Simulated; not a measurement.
## Phonon-limited resistivity of Cu-Ni stack of (111) layers

The cell holds 2 atoms: 1 Cu and 1 Ni. Cell: a = 2.405 Å, b = 2.405 Å, c = 27.865 Å, α = 90.0°, β = 90.0°, γ = 120.0°. Vacuum lies along c.

```
Cu Ni
1.0
     2.40500    0.00000    0.00000
    -1.20250    2.08279    0.00000
     0.00000    0.00000   27.86455
Cu Ni
1 1
Direct
  0.00000 0.00000 0.19745
  0.33333 0.66667 0.27025
```

- method: DFT PBEsol, scalar-relativistic, plane waves, PAW
- program: unnamed code
- settings of one run: cutoff 420 eV, 12×12×1 k-mesh, Methfessel-Paxton occupations, smearing width 0.2 eV, 18×18×1 scattering mesh, 3×3×1 q-mesh
- cost: 7 runs, 5.8 min in all on 4 threads of Arm Neoverse V1, shared host (the runs of this entry)
- notes: In doubt: the program doubts the meshes or the phonons of the coupling sums (in some of the runs), which bears on λ, Tc and transport values. Values taken over the cell’s volume include its vacuum. The program’s warnings: eigensolver not converged and vibrations at or below zero. The structure is a hand-built model. A finer rung stopped at an imaginary mode of its scattering step, so the stability of the lattice, and with it these numbers, is not settled. In the run quoted no mode is imaginary at the wavevectors of the 3×3×1 mesh; another run of the session found or stopped at an imaginary mode. Only scattering by harmonic phonons counts; impurities, grain boundaries and thermal expansion are left out. The structure was built by hand as an ordered model, and its stability against other phases was not tested.
- run: PBEsol, q 3×3×1, k 12×12×1, scattering 18×18×1
- coupling constant λ: 0.171
- log mean phonon energy ħω_log: 19.3 meV
- states at the Fermi level: 0.791 states/eV/spin/cell
- sheet resistance at 300 K: 109 Ω per square
- change between its two finest scattering meshes: λ 2 %, resistivity at 300 K 4 %
- time of that run: 2 min

On the last rung that gave a resistivity at the base settings (q 3×3×1, k 12×12×1, scattering 18×18×1), Cu-Ni stack of (111) layers has λ = 0.17 and a phonon-limited sheet resistance of 109 Ω per square at 300 K. The coupling constant from the curve is λ = 0.17; modes below 22.3 meV give half.

[Logs are printed without paths, hosts, clocks, repeated set-up lines and the standing remarks that a program may print on its own settings, such as how far it seeks lower states.]

[Hosts, paths, dates, database ids (printed as entryN), source tags and the programs' standing remarks are cut or masked in the printed files.]
